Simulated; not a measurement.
**1T-TiSe2 monolayer in a perpendicular field**

What dipole does a perpendicular field induce in the 1T-TiSe2 monolayer? A positive field points along +c.

Program: an electronic-structure code. Level of theory: plane-wave DFT, PBE-D3(BJ), built-in PAW. Results are calculated unless marked as measured.

**1. The starting structure**

The cell holds 3 atoms: 2 Se and 1 Ti. Cell: a = 3.540 Å, b = 3.540 Å, c = 37.805 Å, α = 90.0°, β = 90.0°, γ = 120.0°. Vacuum lies along c.

Structure file:

```cif
data_structure
_symmetry_space_group_name_H-M 'P 1'
_symmetry_Int_Tables_number 1
_cell_length_a 3.5400
_cell_length_b 3.5400
_cell_length_c 37.8049
_cell_angle_alpha 90.000
_cell_angle_beta 90.000
_cell_angle_gamma 120.000
_cell_volume 410.29
loop_
_atom_site_label
_atom_site_type_symbol
_atom_site_fract_x
_atom_site_fract_y
_atom_site_fract_z
_atom_site_occupancy
Se1 Se 0.66667 0.33333 0.45497 1
Ti2 Ti 0.00000 0.00000 0.50000 1
Se3 Se 0.33333 0.66667 0.54503 1
```

**2. Relaxation**

The starting cell is a guess, so the in-plane lattice and the atoms are relaxed first, with the slab cut off from its images along the normal.

input.yaml reads:

```yaml
crystal:
  lattice:
    - [3.54, 0.0, 0.0]
    - [-1.77, 3.0657299294, 0.0]
    - [0.0, 0.0, 37.80493759]
  atoms:
    - { symbol: Se, position: [0.6666666667, 0.3333333333, 0.4549670254] }
    - { symbol: Ti, position: [0.0, 0.0, 0.5] }
    - { symbol: Se, position: [0.3333333333, 0.6666666667, 0.5450329746] }
  periodic: [true, true, false]
kpoints:
  mp_grid: { grid: [12, 12, 1] }
hamiltonian:
  xc: pbe
  dispersion: d3bj
scf:
  occupations: { method: fermi_dirac, width: 0.05 }
  convergence: { dr2_threshold: 1.0e-09 }
relax:
  f_tol: 0.004
  max_steps: 90
  cell: {}
output:
  write_potential: true
  write_density: true
  volumetric_format: npy
```

On the command line:

```bash
$ dft run input.yaml --threads 2 --pin off --max-ram 3072MiB --backend cpu --events-out ev --progress --plain --runs-dir out
```

Numbers of over 12 decimals in the logs are rounded to 6 here.

The log of the run:

```text
Warning: relax.cell: scf.convergence.dr2_threshold = 1e-9 eV is looser than the 1.66952013859e-10 eV advised for a relaxation that steers and ends on the stress (1e-10 eV for each atom of the cell: 3, times the square of relax.cell.stress_2d_tol = 0.05 N/m over 13.4 Å (the atoms' height at the walk's start and 5 Å past either face), 3.730e-2 GPa, over a crystal's default 0.05). What an SCF threshold leaves in a stress goes as its square root, and in the free energy as the threshold itself, and one threshold admits the most on a small cell: [figures from the program's tests cut] Set scf.convergence.dr2_threshold to 1.66952013859e-10 eV or tighter. [rest of the remark cut]
Engine: dft, x86_64-unknown-linux-gnu
Pseudopotentials: kind: paw
Pseudopotential: Se, paw, valence charge 16, recommended cutoff 420 eV (normal), Se.paw
Pseudopotential: Ti, paw, valence charge 12, recommended cutoff 420 eV (normal), Ti.paw
Functional definition: PBE
  parameter kappa = 0.804
  parameter beta = 0.066725
  exchange = pbe_x(kappa = kappa, mu = beta*pi^2/3)
  correlation = pbe_c(beta = beta)
Crystal: 3 atoms, lattice volume = 410.285 Å³
Basis set: ecut = 420 eV, 7957 PW (Γ), exchange–correlation on 48×48×512 points (8 copies of the dense FFT grid, shifted against one another)
Bands: 27, of which v1, the nominal top of the filled ones, is band 22 counted from 1 (21 counted from 0)
Symmetry: 12 space group operations
Space group: P-3m1 (ITA 164), of the structure as read, at distance tolerance 7.4e-5 Å
k-points: 19 of 144
Non-local potential: Se, projectors of the file, l = 0: 2, l = 1: 2, l = 2: 3, l = 3: 1
Non-local potential: Ti, projectors of the file, l = 0: 3, l = 1: 2, l = 2: 3, l = 3: 1
PAW form: soft (Blöchl's): semilocal exchange-correlation on the pseudo side does not see the compensation charge
PAW one-centre angular grid: Se, 590 points (default); XC on 64 Gauss nodes
PAW one-centre angular grid: Ti, 590 points (default); XC on 64 Gauss nodes
Initial density: superposition of atomic densities (neutral atoms: chi_scale 0, normalization atom), corrected by the library's trained network
Initial wavefunctions: pseudopotential atomic-orbital guess
Functional: x = pbe(κ = 0.804, μ = 0.219515), c = pbe(β = 0.066725)
SCF iter   1: F=—  HF=-13441.835847 eV  |F-HF|=—  |Δ(HF+E_count)|=         —  Δρ=7.20e-4  dr2=2.49e-3  ethr=1.77e-3  ⟨swp⟩=10.6  Hψ=2825  notcnv=0
preconditioner: auto → LDOS  [insulator: Δε(μ)=0.126 eV  Ē_g=6.619 eV  σ=0.050 eV  W_gap=0.55  n_scr=22 (ndim 8)  ℏωp=7.3 eV  f_vac=0.808  D(μ)=0.80/eV (n_scr^D=6)  ε∞_Penn≈2.2  β→1.0]
SCF iter   2: F=—  HF=-13441.834563 eV  |F-HF|=—  |Δ(HF+E_count)|=   1.28e-3  Δρ=8.92e-4  dr2=9.10e-3  ethr=5.66e-6  ⟨swp⟩=3.9  Hψ=1415  notcnv=0
SCF iter   3: F=—  HF=-13441.833989 eV  |F-HF|=—  |Δ(HF+E_count)|=   5.73e-4  Δρ=5.65e-4  dr2=3.52e-3  ethr=5.66e-6  ⟨swp⟩=2.5  Hψ=773  notcnv=0
SCF iter   4: F=—  HF=-13441.833738 eV  |F-HF|=—  |Δ(HF+E_count)|=   2.51e-4  Δρ=1.61e-4  dr2=2.90e-4  ethr=5.66e-6  ⟨swp⟩=1.8  Hψ=574  notcnv=0
SCF iter   5: F=—  HF=-13441.833721 eV  |F-HF|=—  |Δ(HF+E_count)|=   1.69e-5  Δρ=2.88e-5  dr2=9.95e-6  ethr=6.58e-7  ⟨swp⟩=2.2  Hψ=670  notcnv=0
SCF iter   6: F=—  HF=-13441.833793 eV  |F-HF|=—  |Δ(HF+E_count)|=   7.13e-5  Δρ=5.49e-6  dr2=2.05e-7  ethr=2.26e-8  ⟨swp⟩=2.5  Hψ=754  notcnv=0
SCF iter   7: F=—  HF=-13441.833849 eV  |F-HF|=—  |Δ(HF+E_count)|=   5.65e-5  Δρ=1.36e-6  dr2=2.32e-8  ethr=4.65e-10  ⟨swp⟩=3.3  Hψ=1038  notcnv=0
SCF iter   8: F=-13441.833849 eV  HF=-13441.833849 eV  |F-HF|=4.74e-9  |Δ(HF+E_count)|=   2.54e-9  Δρ=3.82e-7  dr2=8.04e-10  ethr=2.27e-12  ⟨swp⟩=10.3  Hψ=4094  notcnv=0
SCF 1 converged in 8 iterations: F = -13441.833849 eV  dr2 = 8.04e-10
  greatest PAW one-centre occupation: 1.000 electrons in one spin orbital (limit 2), on the Se atom at site 2 (counted from 0), in its partial waves of l = 2
relax step   1: F+E_penalty+E_count = -13441.83384906 eV  Δ(F+E_penalty+E_count) = +0.000e0 eV  max|allowed force component| = 1.490e0 eV/Å  Δτ_max = 0.0000 Å  P = -4.163 N/m  Ω = 410.285 Å³  fix = [c, alpha, beta]  reactions: c -0.000 N/m  (8 SCF iters, accepted)
Crystal: 3 atoms, lattice volume = 406.130 Å³
Basis set: ecut = 420 eV, 7873 PW (Γ), exchange–correlation on 48×48×512 points (8 copies of the dense FFT grid, shifted against one another)
Initial density: handed on by an earlier stage of this run
Initial wavefunctions: those handed on with the density
iter 1 solved again at ethr=7.56e-4 eV; its pass at ethr=3.10e-3 eV (dr2=3.32e-1 eV) is discarded
SCF iter   1: F=—  HF=-13442.115481 eV  |F-HF|=—  |Δ(HF+E_count)|=         —  Δρ=5.59e-3  dr2=3.34e-1  ethr=7.56e-4  ⟨swp⟩=1.8  Hψ=3130  notcnv=0
preconditioner: auto → LDOS  [metal: Δε(μ)=0.064 eV  Ē_g=7.022 eV  σ=0.050 eV  W_gap=0.29  n_scr=22 (ndim 8)  ℏωp=7.4 eV  f_vac=0.820  D(μ)=0.96/eV (n_scr^D=6)  β→1.0]
SCF iter   2: F=—  HF=-13442.160211 eV  |F-HF|=—  |Δ(HF+E_count)|=   4.47e-2  Δρ=7.40e-3  dr2=6.87e-1  ethr=7.56e-4  ⟨swp⟩=3.6  Hψ=876  notcnv=0
SCF iter   3: F=—  HF=-13442.076950 eV  |F-HF|=—  |Δ(HF+E_count)|=   8.33e-2  Δρ=1.20e-3  dr2=1.18e-2  ethr=7.56e-4  ⟨swp⟩=2.7  Hψ=876  notcnv=0
SCF iter   4: F=—  HF=-13442.075534 eV  |F-HF|=—  |Δ(HF+E_count)|=   1.42e-3  Δρ=3.68e-4  dr2=8.20e-4  ethr=2.68e-5  ⟨swp⟩=2.4  Hψ=820  notcnv=0
SCF iter   5: F=—  HF=-13442.075275 eV  |F-HF|=—  |Δ(HF+E_count)|=   2.59e-4  Δρ=6.69e-5  dr2=1.26e-5  ethr=1.86e-6  ⟨swp⟩=3.4  Hψ=971  notcnv=0
SCF iter   6: F=—  HF=-13442.075321 eV  |F-HF|=—  |Δ(HF+E_count)|=   4.58e-5  Δρ=1.69e-5  dr2=7.92e-7  ethr=2.86e-8  ⟨swp⟩=3.4  Hψ=1163  notcnv=0
SCF iter   7: F=—  HF=-13442.075388 eV  |F-HF|=—  |Δ(HF+E_count)|=   6.72e-5  Δρ=6.04e-6  dr2=1.89e-7  ethr=1.80e-9  ⟨swp⟩=3.0  Hψ=1076  notcnv=0
SCF iter   8: F=—  HF=-13442.075389 eV  |F-HF|=—  |Δ(HF+E_count)|=   2.82e-7  Δρ=1.32e-6  dr2=4.86e-9  ethr=4.30e-10  ⟨swp⟩=3.7  Hψ=1118  notcnv=0
SCF iter   9: F=-13442.075389 eV  HF=-13442.075389 eV  |F-HF|=6.88e-9  |Δ(HF+E_count)|=   4.69e-8  Δρ=2.62e-7  dr2=2.98e-10  ethr=2.27e-12  ⟨swp⟩=11.4  Hψ=3519  notcnv=0
SCF 2 converged in 9 iterations: F = -13442.075389 eV  dr2 = 2.98e-10
relax step   2: F+E_penalty+E_count = -13442.07538859 eV  Δ(F+E_penalty+E_count) = -2.415e-1 eV  max|allowed force component| = 4.294e-1 eV/Å  Δτ_max = 0.1950 Å  P = +0.231 N/m  Ω = 406.130 Å³  energy of the carried Pulay correction = +4.434e-5 eV  fix = [c, alpha, beta]  reactions: c +0.000 N/m  (9 SCF iters, accepted)
Crystal: 3 atoms, lattice volume = 402.160 Å³
Basis set: ecut = 420 eV, 7825 PW (Γ), exchange–correlation on 48×48×512 points (8 copies of the dense FFT grid, shifted against one another)
iter 1 solved again at ethr=2.39e-5 eV; its pass at ethr=3.10e-3 eV (dr2=1.05e-2 eV) is discarded
SCF iter   1: F=—  HF=-13442.097515 eV  |F-HF|=—  |Δ(HF+E_count)|=         —  Δρ=1.15e-3  dr2=9.25e-3  ethr=2.39e-5  ⟨swp⟩=2.6  Hψ=2949  notcnv=0
preconditioner: auto → LDOS  [metal: Δε(μ)=0.033 eV  Ē_g=7.105 eV  σ=0.050 eV  W_gap=0.16  n_scr=22 (ndim 8)  ℏωp=7.4 eV  f_vac=0.815  D(μ)=1.14/eV (n_scr^D=8)  β→1.0]
SCF iter   2: F=—  HF=-13442.097613 eV  |F-HF|=—  |Δ(HF+E_count)|=   9.82e-5  Δρ=1.02e-3  dr2=1.23e-2  ethr=2.10e-5  ⟨swp⟩=2.5  Hψ=770  notcnv=0
SCF iter   3: F=—  HF=-13442.096476 eV  |F-HF|=—  |Δ(HF+E_count)|=   1.14e-3  Δρ=2.04e-4  dr2=5.37e-4  ethr=2.10e-5  ⟨swp⟩=2.9  Hψ=866  notcnv=0
SCF iter   4: F=—  HF=-13442.096416 eV  |F-HF|=—  |Δ(HF+E_count)|=   5.99e-5  Δρ=5.43e-5  dr2=1.75e-5  ethr=1.22e-6  ⟨swp⟩=3.0  Hψ=783  notcnv=0
SCF iter   5: F=—  HF=-13442.096473 eV  |F-HF|=—  |Δ(HF+E_count)|=   5.67e-5  Δρ=1.35e-5  dr2=7.03e-7  ethr=3.97e-8  ⟨swp⟩=3.7  Hψ=1080  notcnv=0
SCF iter   6: F=—  HF=-13442.096535 eV  |F-HF|=—  |Δ(HF+E_count)|=   6.24e-5  Δρ=4.70e-6  dr2=6.10e-8  ethr=1.60e-9  ⟨swp⟩=3.5  Hψ=1090  notcnv=0
SCF iter   7: F=—  HF=-13442.096536 eV  |F-HF|=—  |Δ(HF+E_count)|=   5.76e-7  Δρ=1.23e-6  dr2=4.39e-9  ethr=1.39e-10  ⟨swp⟩=2.9  Hψ=1029  notcnv=0
SCF iter   8: F=-13442.096536 eV  HF=-13442.096536 eV  |F-HF|=3.79e-9  |Δ(HF+E_count)|=   8.80e-8  Δρ=2.58e-7  dr2=1.52e-10  ethr=2.27e-12  ⟨swp⟩=11.9  Hψ=3591  notcnv=0
SCF 3 converged in 8 iterations: F = -13442.096536 eV  dr2 = 1.52e-10
relax step   3: F+E_penalty+E_count = -13442.09653573 eV  Δ(F+E_penalty+E_count) = -2.115e-2 eV  max|allowed force component| = 3.690e-2 eV/Å  Δτ_max = 0.0516 Å  P = -0.565 N/m  Ω = 402.160 Å³  energy of the carried Pulay correction = +8.713e-5 eV  fix = [c, alpha, beta]  reactions: c -0.000 N/m  (8 SCF iters, accepted)
[...]
relax step   4: F+E_penalty+E_count = -13442.09858374 eV  Δ(F+E_penalty+E_count) = -2.048e-3 eV  max|allowed force component| = 1.447e-2 eV/Å  Δτ_max = 0.0049 Å  P = -0.204 N/m  Ω = 398.612 Å³  energy of the carried Pulay correction = +1.257e-4 eV  fix = [c, alpha, beta]  reactions: c -0.000 N/m  (8 SCF iters, accepted)
[...]
relax step   5: F+E_penalty+E_count = -13442.09888861 eV  Δ(F+E_penalty+E_count) = -3.049e-4 eV  max|allowed force component| = 1.697e-4 eV/Å  Δτ_max = 0.0025 Å  P = +0.005 N/m  Ω = 396.677 Å³  energy of the carried Pulay correction = +1.469e-4 eV  fix = [c, alpha, beta]  reactions: c +0.000 N/m  (8 SCF iters, accepted)
Initial wavefunctions: pseudopotential atomic-orbital guess (no wavefunctions were taken with the density)
iter 1 solved again at ethr=2.10e-6 eV; its pass at ethr=3.10e-3 eV (dr2=9.23e-4 eV) is discarded
SCF iter   1: F=—  HF=-13442.098586 eV  |F-HF|=—  |Δ(HF+E_count)|=         —  Δρ=1.14e-5  dr2=1.24e-7  ethr=2.10e-6  ⟨swp⟩=4.8  Hψ=4499  notcnv=0
eigensolver tolerance schedule: the retry pair's looser diagonalisation over-reported the residual by 7430.14 of it (diagonalisation noise at an unbounded share of the residual, at the tolerance the schedule requests for it); recorded, not acted on — ethr = c·dr2/N_el stays at c = 1.0e-1
preconditioner: auto → LDOS  [metal: Δε(μ)=0.056 eV  Ē_g=7.133 eV  σ=0.050 eV  W_gap=0.27  n_scr=22 (ndim 8)  ℏωp=7.5 eV  f_vac=0.815  D(μ)=1.08/eV (n_scr^D=8)  β→1.0]
SCF iter   2: F=—  HF=-13442.098702 eV  |F-HF|=—  |Δ(HF+E_count)|=   1.15e-4  Δρ=7.06e-6  dr2=2.23e-7  ethr=2.82e-10  ⟨swp⟩=5.1  Hψ=1591  notcnv=0
SCF iter   3: F=—  HF=-13442.098702 eV  |F-HF|=—  |Δ(HF+E_count)|=   7.21e-8  Δρ=1.47e-6  dr2=1.02e-8  ethr=2.82e-10  ⟨swp⟩=2.4  Hψ=961  notcnv=0
SCF iter   4: F=—  HF=-13442.098702 eV  |F-HF|=—  |Δ(HF+E_count)|=   7.64e-9  Δρ=6.05e-7  dr2=4.25e-9  ethr=2.31e-11  ⟨swp⟩=3.4  Hψ=877  notcnv=0
SCF iter   5: F=-13442.098702 eV  HF=-13442.098702 eV  |F-HF|=2.00e-9  |Δ(HF+E_count)|=   6.37e-9  Δρ=1.22e-7  dr2=2.16e-11  ethr=2.27e-12  ⟨swp⟩=12.7  Hψ=4050  notcnv=0
SCF 6 converged in 5 iterations: F = -13442.098702 eV  dr2 = 2.16e-11
relax step   6: F+E_penalty+E_count = -13442.09870155 eV  Δ(F+E_penalty+E_count) = +1.871e-4 eV  max|allowed force component| = 1.142e-4 eV/Å  Δτ_max = 0.0000 Å  P = +0.008 N/m  Ω = 396.677 Å³  fix = [c, alpha, beta]  reactions: c +0.000 N/m  stress off target by 7.80e-3 N/m on what of the cell is left free  SCF on the basis re-selected at this cell (its energy is not comparable with the rows above)  (5 SCF iters)
basis re-selected at this cell: Δ(F+E_penalty+E_count) = +1.871e-4 eV, ΔP = +0.003 N/m vs the last step (what re-selecting the basis moved, of the pressure what is left beyond the Pulay correction that the steps carried, after the strain that the cell walked since its last selection, with what the two solves' SCF thresholds leave and, on support functions, any second-order correction that the steps lacked; it is no m [...]
SCF converged after 5 iterations
Free energy (F): -13442.098702 eV
Harris-Foulkes:  -13442.098702 eV  (|F-HF|=2.00e-9)
Internal energy: -13442.090491 eV  (E = F + TS)
E sigma→0 (E₀):  -13442.094596 eV
Entropy (-TS):   -0.008211 eV (-2.737 meV/atom)
Fermi energy:    -5.291214 eV
--- Per-component energies (eV) ---
  E_band       = -1576.431247
  E_kinetic    = 509.665761
  E_local      = -136122.232219  (includes V_loc(G=0)·N_el)
  E_nonlocal   = -1185.176186
  E_hartree    = 67635.870395
  E_xc         = -306.956114
  E_vxc        = -319.661361  (∫ρ·V_xc dr)
  E_paw        = -4868.896547  (= ΣΔE_a)
  E_vpaw       = 269.232627  (= ΣTr[D̂ρ^β])
  E_aug_tail   = -0.001080  (compensation charges beyond the density's cutoff)
  E_ewald      = 60896.555931
  E_disp       = -0.920433  (pairwise vdW)
  E_smearing   = -0.008211  (= −TS)
  E_closure    = -0.000000  (closes the sum)
  Σ components = -13442.098702   (vs F -13442.098702, Δ=0.00e0)
--- Forces (eV/Å), atoms counted from 1 ---
  atom   1  Se    -0.00000000     0.00000000     0.00011423
  atom   2  Ti     0.00000000    -0.00000000     0.00000000
  atom   3  Se    -0.00000000    -0.00000000    -0.00011423
  max |Σ_I F_I| component: 4.63e-18 eV/Å
--- 2D stress c σ (N/m, compression-positive) ---
        0.007803       0.000000       0.000000
       -0.000000       0.007803       0.000000
        0.000000       0.000000       0.000000
  P = ½ c Tr σ = 0.0078 N/m
--- Band table (eV; the first three rows and the last of 19) ---
  k-point 0: bands = [... 18 lower, -7.3534, -6.8239, -4.7457, -4.7457, -4.6583, -4.6583, -4.4919, -1.6819, ... 1 higher]
  k-point 1: bands = [... 18 lower, -7.3341, -6.5321, -5.5870, -5.2466, -4.6446, -4.2010, -4.1367, -2.0806, ... 1 higher]
  k-point 2: bands = [... 18 lower, -7.2980, -6.8269, -6.2877, -5.7290, -4.7694, -3.8709, -3.8564, -2.6116, ... 1 higher]
  k-point 18: bands = [... 18 lower, -9.2802, -8.0343, -7.5934, -7.5934, -3.9894, -3.7667, -3.7667, -2.2670, ... 1 higher]
  the weakly bound empty levels are not read free of the cell's end (no_gap_told)
--- Relaxed structure (5 steps of the walk, 5 accepted, 1 SCFs on fresh bases) ---
  F+E_penalty+E_count = -13442.09870155 eV   max|allowed force component| = 1.142e-4 eV/Å   (the final SCF, on the basis selected at the relaxed cell)
  cell:  # Å, volume = 396.6769 Å³
    - [3.480798, 0, 0]
    - [-1.740399, 3.014460, 0]
    - [0, 0, 37.80493759]
  atoms:
    - { symbol: Se, position: [0.666667, 0.333333, 0.458565] }
    - { symbol: Ti, position: [0, 0, 0.500000] }
    - { symbol: Se, position: [0.333333, 0.666667, 0.541435] }
```

It took 2.1 min on 2 threads of Intel Xeon at 2.50GHz (Skylake/Cascade Lake), shared host; peak memory 0.71 GiB.

The steps of the relaxation:

```
step  energy less that of the first step (eV)  largest force component (eV/Å)  volume (Å³)
   1                                   0.0000                          1.4901       410.29
   2                                  -0.2415                          0.4294       406.13
   3                                  -0.2627                          0.0369       402.16
   4                                  -0.2647                          0.0145       398.61
   5                                  -0.2650                          0.0002       396.68
  6*                                  -0.2649                          0.0001       396.68
```

Relaxation steps marked * repeat the geometry before them on a plane-wave basis chosen anew for their cell, so energy and pressure can jump there.

Forces are held to the 12 operations that the run works with; a distortion that breaks them can't arise in this run.

```
cell as run  before  after  change
      a (Å)   3.540  3.481  -1.7 %
      b (Å)   3.540  3.481  -1.7 %
```

The atoms that moved most (Å, along periodic axes as changes of fractional coordinates times the final cell, across vacuum about the mean position):

```
atom     dx     dy      dz  length
 Se3  0.000  0.000  -0.136   0.136
 Se1  0.000  0.000   0.136   0.136
```

The relaxed structure:

```cif
data_structure
_symmetry_space_group_name_H-M 'P 1'
_symmetry_Int_Tables_number 1
_cell_length_a 3.4808
_cell_length_b 3.4808
_cell_length_c 37.8049
_cell_angle_alpha 90.000
_cell_angle_beta 90.000
_cell_angle_gamma 120.000
_cell_volume 396.68
loop_
_atom_site_label
_atom_site_type_symbol
_atom_site_fract_x
_atom_site_fract_y
_atom_site_fract_z
_atom_site_occupancy
Se1 Se 0.66667 0.33333 0.45856 1
Ti2 Ti 0.00000 0.00000 0.50000 1
Se3 Se 0.33333 0.66667 0.54144 1
```

This step gave:

```
energy at zero smearing : -13442.0946 eV
```

The lattice constant a goes from 3.540 to 3.481 Å.

[end of part 1 of 2]

[Logs are printed without paths, hosts, clocks, repeated set-up lines and the standing remarks that a program may print on its own settings, such as how far it seeks lower states.]

[Hosts, paths, dates, database ids (printed as entryN), source tags and the programs' standing remarks are cut or masked in the printed files.]

[Maps of the electrostatic potential energy from the program leave out the sawtooth potential of an applied field or a dipole correction, so their vacuum need not be flat; planar profiles and work functions include it.]
